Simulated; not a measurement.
Entries from a set of simulations; values are calculated unless marked as measured.

**Electron–phonon scattering in Zn-Ag-Ag-Zn stack of (111) layers**

The cell holds 4 atoms: 2 Zn and 2 Ag. Its edges and angles: a = 2.729 Å, b = 2.729 Å, c = 37.968 Å, α = 90.0°, β = 90.0°, γ = 120.0°. Vacuum lies along c.

```yaml
method: DFT PBEsol, scalar-relativistic, plane waves, PAW; PAW set soft_1
program: unnamed code
settings_of_one_run: cutoff 420 eV, 12×12×1 k-mesh, Methfessel-Paxton occupations, smearing width 0.2 eV, 24×24×1 scattering mesh, 3×3×1 q-mesh, PAW set soft 1
cost: 8 runs, 44 min in all on 4 threads of Arm Neoverse V1, shared host (the runs of this entry)
notes: Values taken over the cell’s volume include its vacuum. The program’s warnings: eigensolver not converged and symmetry narrowed by fft grid. The resistivity is not converged: the component that moves most changes by 10 % between the two finest meshes at 300 K. The structure is a hand-built model. In the run quoted no mode is imaginary at the wavevectors of the 3×3×1 mesh; wavevectors off that mesh are interpolated. Only scattering by harmonic phonons counts; impurities, grain boundaries and thermal expansion are left out. The structure was built by hand as an ordered model, and its stability against other phases was not tested.
run: PBEsol, q 3×3×1, k 12×12×1, scattering 24×24×1
coupling_constant_lambda: 0.559
log_mean_phonon_energy_omega_log: 8.59 meV
states_at_the_fermi_level: 0.612 states/eV/spin/cell
sheet_resistance_at_300_k: 64.8 Ω per square
change_between_its_two_finest_scattering_meshes: λ 14 %, resistivity at 300 K 10 %
time_of_that_run: 15 min
```

On the last rung that gave a resistivity at the base settings (q 3×3×1, k 12×12×1, scattering 24×24×1), Zn-Ag-Ag-Zn stack of (111) layers has λ = 0.56 and a phonon-limited sheet resistance of 64.8 Ω per square at 300 K.

[Logs are printed without paths, hosts, clocks, repeated set-up lines and the standing remarks that a program may print on its own settings, such as how far it seeks lower states.]

[Hosts, paths, dates, database ids (printed as entryN), source tags and the programs' standing remarks are cut or masked in the printed files.]
